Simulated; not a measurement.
# Calculated records

```json
{"subject": "TlAg3Au2: relaxing a made-up structure", "lattice_ang": [[5.6692, 0.0, 0.0], [-2.8346, 4.9096, 0.0], [0.0, 0.0, 4.653]], "atoms": [["Tl", 1.0, 0.0, 0.0], ["Au", 0.6667, 0.3333, 0.0], ["Au", 0.3333, 0.6667, 0.0], ["Ag", 1.0, 0.5, 0.5], ["Ag", 0.5, 0.5, 0.5], ["Ag", 0.5, 1.0, 0.5]], "method": "DFT, PBE, plane-wave PAW, files of the set soft_1, scalar-relativistic, no spin, cell and ions relaxed at zero pressure; PAW set soft_1 (and 1 further level or step)", "program": "unnamed code", "settings_of_one_run": "cutoff 420 eV, 6×6×7 k-mesh, Fermi-Dirac occupations, smearing width 0.05 eV, PAW set soft 1", "cost": "2 runs, 36 s in all on 4 threads of Arm Neoverse V1, shared host (the runs of this entry)", "notes": "Bands cross the Fermi level, so it is a metal or semimetal at this level. Spin-orbit coupling is left out, which can matter for elements this heavy. The runs have no spin, and magnetism wasn’t tested.", "results": {"space_group_relaxed": "P6/mmm", "conventional_cell": "a = 5.669, b = 5.669, c = 4.653 Å; α = 90.0°, β = 90.0°, γ = 120.0°", "volume_per_atom": "21.59 Å³ (guess 16.32)"}}
```

[Logs are printed without paths, hosts, clocks, repeated set-up lines and the standing remarks that a program may print on its own settings, such as how far it seeks lower states.]

[Hosts, paths, dates, database ids (printed as entryN), source tags and the programs' standing remarks are cut or masked in the printed files.]
